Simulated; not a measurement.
**Doping LuSb (Fm-3m) with electrons and holes**

How do λ and ρ of LuSb (Fm-3m) move with the band filling?

Program: an electronic-structure code. Level of theory: DFT PBEsol, scalar-relativistic, plane waves, PAW; PAW set soft_1. Results are calculated unless marked as measured.

### Step 1. Starting point

Symmetry: Fm-3m, No. 225, cubic system. The conventional cell has a = 6.079 Å, b = 6.079 Å, c = 6.079 Å, α = 90.00°, β = 90.00°, γ = 90.00°. Lu has 6 Sb at 3.04 Å nearest. Nearest to Sb lie 6 Lu at 3.04 Å. Farther neighbours are not listed.

### Step 2. Relaxing cell and atoms

Lattice constant and positions set the bands and the force constants, so the cell is relaxed first.

File input.yaml:

```yaml
crystal:
  lattice:
    - [0.0, 3.0393308489, 3.0393308489]
    - [3.0393308489, 0.0, 3.0393308489]
    - [3.0393308489, 3.0393308489, 0.0]
  atoms:
    - { symbol: Lu, position: [0.0, 0.0, 0.0] }
    - { symbol: Sb, position: [0.5, 0.5, 0.5] }
kpoints:
  mp_grid: { grid: [8, 8, 8] }
hamiltonian:
  xc: pbesol
  pseudopotentials: { kind: paw, paw: { folder: soft_1 }, xc_functional: pbe }
scf:
  occupations: { method: gaussian, width: 0.1 }
output:
  forces: true
  stress: true
  eigenvalues: true
  write_density: true
  write_potential: true
  elf: true
  volumetric_format: npy
relax:
  adjacent_minimum: "off"
  f_tol: 0.005
  max_steps: 80
  cell: { stress_tol: 0.05 }
```

Started as:

```
$ dft run input.yaml --threads 4 --pin off --max-ram 12288MiB --backend cpu --events-out ev --progress --plain --runs-dir out
```

Numbers of over 12 decimals in the logs are rounded to 6 here.

Log:

```text
[the first part of the log is left out]
  E_xc         = -305.110795
  E_vxc        = -343.855430  (∫ρ·V_xc dr)
  E_paw        = -11771.746800  (= ΣΔE_a)
  E_vpaw       = -87.930675  (= ΣTr[D̂ρ^β])
  E_aug_tail   = 0.000117  (compensation charges beyond the density's cutoff)
  E_ewald      = -5657.896008
  E_core_change = 1.523740  (= ΣΔE_core)
  E_smearing   = -0.002565  (= −TS)
  E_closure    = 0.000000  (closes the sum)
  Σ components = -21022.316639   (vs F -21022.316639, Δ=0.00e0)
--- Forces (eV/Å), atoms counted from 1 ---
  atom   1  Lu    -0.00000000     0.00000000     0.00000000
  atom   2  Sb     0.00000000    -0.00000000     0.00000000
  max |Σ_I F_I| component: 1.02e-28 eV/Å
--- Stress (GPa, compression-positive) ---
       -0.010044      -0.000000      -0.000000
       -0.000000      -0.010044      -0.000000
       -0.000000      -0.000000      -0.010044
  P = ⅓ Tr σ = -0.0100 GPa (-0.100 kbar)
--- Band table (eV; the first three rows and the last of 29) ---
  k-point 0: bands = ["-43.5235", "-15.1346", "-15.1346", "-15.0956", "-15.0956", "-15.0956", "-14.1658", "-14.1658", "-14.1658", "2.3410", "7.6969", "7.6969", "7.6969", "7.7136", "7.7456", "7.7456", "7.7456", "13.8589", "13.8589", "13.8589", "14.1124", "14.1124", "14.1124", "14.9097"]
  k-point 1: bands = ["-43.5233", "-15.1449", "-15.1449", "-15.0965", "-15.0952", "-15.0952", "-14.1754", "-14.1547", "-14.1547", "2.5327", "7.6947", "7.7022", "7.7022", "7.7157", "7.7426", "7.7426", "7.7458", "12.2006", "12.8593", "12.8593", "14.4240", "14.4240", "14.6296", "16.0643"]
  k-point 2: bands = ["-43.5227", "-15.1692", "-15.1692", "-15.0987", "-15.0936", "-15.0936", "-14.1983", "-14.1286", "-14.1286", "3.0677", "7.6904", "7.7160", "7.7160", "7.7208", "7.7358", "7.7358", "7.7462", "10.2583", "11.8718", "11.8718", "14.8277", "14.9857", "14.9857", "17.7862"]
  k-point 28: bands = ["-43.5216", "-15.1785", "-15.1334", "-15.0948", "-15.0948", "-15.0871", "-14.2066", "-14.2066", "-14.1391", "4.1866", "7.7108", "7.7219", "7.7219", "7.7326", "7.7326", "7.7347", "7.7524", "10.1077", "10.1077", "10.1878", "15.3650", "15.5219", "15.5219", "17.0824"]
--- Relaxed structure (4 steps of the walk, 4 accepted, 1 SCFs on fresh bases) ---
  F+E_penalty+E_count = -21022.31663886 eV   max|allowed force component| = 5.864e-29 eV/Å   (the final SCF, on the basis selected at the relaxed cell)
  cell:  # Å, volume = 53.9795 Å³
    - [0, 2.999620, 2.999620]
    - [2.999620, 0, 2.999620]
    - [2.999620, 2.999620, 0]
  atoms:
    - { symbol: Lu, position: [0, 0, 0] }
    - { symbol: Sb, position: [0.500000, 0.500000, 0.500000] }
```

Wall time 4.3 s (4 threads of Arm Neoverse V2, shared host); peak memory 0.31 GiB.

The steps of the relaxation:

| step | energy less that of the first step (eV) | largest force component (eV/Å) | pressure (GPa) | volume (Å³) |
| --- | --- | --- | --- | --- |
| 1 | 0.0000 | 0.0000 | -2.49 | 56.15 |
| 2 | -0.0069 | 0.0000 | 2.24 | 52.32 |
| 3 | -0.0178 | 0.0000 | -0.11 | 54.07 |
| 4 | -0.0179 | 0.0000 | 0.00 | 53.98 |
| 5 | -0.0174 | 0.0000 | -0.01 | 53.98 |

The log counts 1 steps on a newly chosen plane-wave basis, not all of them marked here; energy and pressure can jump at such steps.

| conventional cell, symmetrised | before | after | change |
| --- | --- | --- | --- |
| a (Å) | 6.079 | 5.999 | -1.3 % |
| b (Å) | 6.079 | 5.999 | -1.3 % |
| c (Å) | 6.079 | 5.999 | -1.3 % |
| volume (Å³/atom) | 28.08 | 26.99 | -3.9 % |

The relaxed structure:

```xyz
2
Lattice="0.0000 2.9996 2.9996 2.9996 0.0000 2.9996 2.9996 2.9996 0.0000" Properties=species:S:1:pos:R:3 pbc="T T T"
Lu    0.0000    0.0000    0.0000
Sb    2.9996    2.9996    2.9996
```

This step gave:

```
pressure          : -0.01004 GPa
volume per atom   : 26.99 Å³/atom
metallic on mesh  : yes
gap on the k-mesh : 0 eV
```

Valence density in the ac plane of the conventional cell at fractional y = 0.000, with atoms of Lu and Sb within 0.2 Å of it. It is the smooth field of the valence electrons, not physical close to the nuclei.

Ten steps, logarithmic in the rise over the least value, from '_' (0 e/Å³) to '@' (41 e/Å³), each cell a mean:
```
@@##--..__..::++##**==..____::++%%
**==..______..--====::..______--++
::..__________........__________::
__________________________________
__________________________________
....__________..::..__________....
==--..______..==++++--______..::==
##++::..__..--##@@%%++..____..==**
##**--..__..==##@@@@++::____..==##
**==::..____::**####==..____..--++
--::..______..::==--..________..::
....____________....____________..
__________________________________
..____________......____________..
==::..______..::--::..________..--
##++::____..::==**++--..____..==##
@@##==..__..--**####==..____::**@@
```
Columns run along a (6.0 Å), rows up along c (6.0 Å), edges of the conventional cell, whose origin can differ from the input's. Atoms in or near the plane, at fractional coordinates: Lu at (0.00, 0.00), Lu at (0.50, 0.50), Sb at (0.50, 0.00), Sb at (0.00, 0.50).

Electrostatic potential energy in the ac plane of the conventional cell at fractional y = 0.000, with atoms of Lu and Sb within 0.2 Å of it. With pseudopotentials it is smooth inside the atoms' cores, unlike the true potential.

Ten even steps from '0' (-73 eV) to '9' (15 eV), each cell a mean:
```
02689865555799740
35799976556899864
78999998778999987
99999999999999999
99999999999999999
78999998788999987
56899975346899865
55689862004899755
55689851003799755
55799973125899865
67899987567999976
89999999889999998
99999999999999999
89999999889999998
67899987668999976
13799975556899852
01689865555799730
```
Columns run along a (6.0 Å; values clipped at the 3rd and 97th percentile), rows up along c (6.0 Å), edges of the conventional cell, whose origin can differ from the input's. Atoms in or near the plane, at fractional coordinates: Lu at (0.00, 0.00), Lu at (0.50, 0.50), Sb at (0.50, 0.00), Sb at (0.00, 0.50).

ELF in the ac plane of the conventional cell at fractional y = 0.000, with atoms of Lu and Sb within 0.2 Å of it. It is the smooth field of the valence electrons, not physical close to the nuclei.

Ten even steps from '_' (0.05) to '@' (0.84), each cell a mean:
```
@@@@**::==**--______::++**::==@@@@
@@##--..==**++::..::==****::..**@@
==::__..--****++++++****++::__..==
::::::::::==**********++--::::::::
******==::::::::::::::::::--++****
++++****--____::==--..__::++****++
..--++**==..--##@@%%++..::****==::
__..--**==::**@@@@@@%%--::**++::__
____--**==::##@@%%@@@@==::**++..__
__..==**==..++@@@@@@##::::**++::__
--==++**==__..++##**--__::****++--
******++--..__..::::..__::==******
======--::--==========--::::--====
::......--++************==::....::
##++....==**++==----++****::__--**
@@@@++..==**==..__..--++**::::##@@
%%@@##::==**--______..++**::==@@@@
```
Columns run along a (6.0 Å), rows up along c (6.0 Å), edges of the conventional cell, whose origin can differ from the input's. Atoms in or near the plane, at fractional coordinates: Lu at (0.00, 0.00), Lu at (0.50, 0.50), Sb at (0.50, 0.00), Sb at (0.00, 0.50).

The largest force is now zero by symmetry and the largest stress component 0.010 GPa, small enough for phonons.

(Continued in part 2 of 5.)

[Logs are printed without paths, hosts, clocks, repeated set-up lines and the standing remarks that a program may print on its own settings, such as how far it seeks lower states.]

[Hosts, paths, dates, database ids (printed as entryN), source tags and the programs' standing remarks are cut or masked in the printed files.]
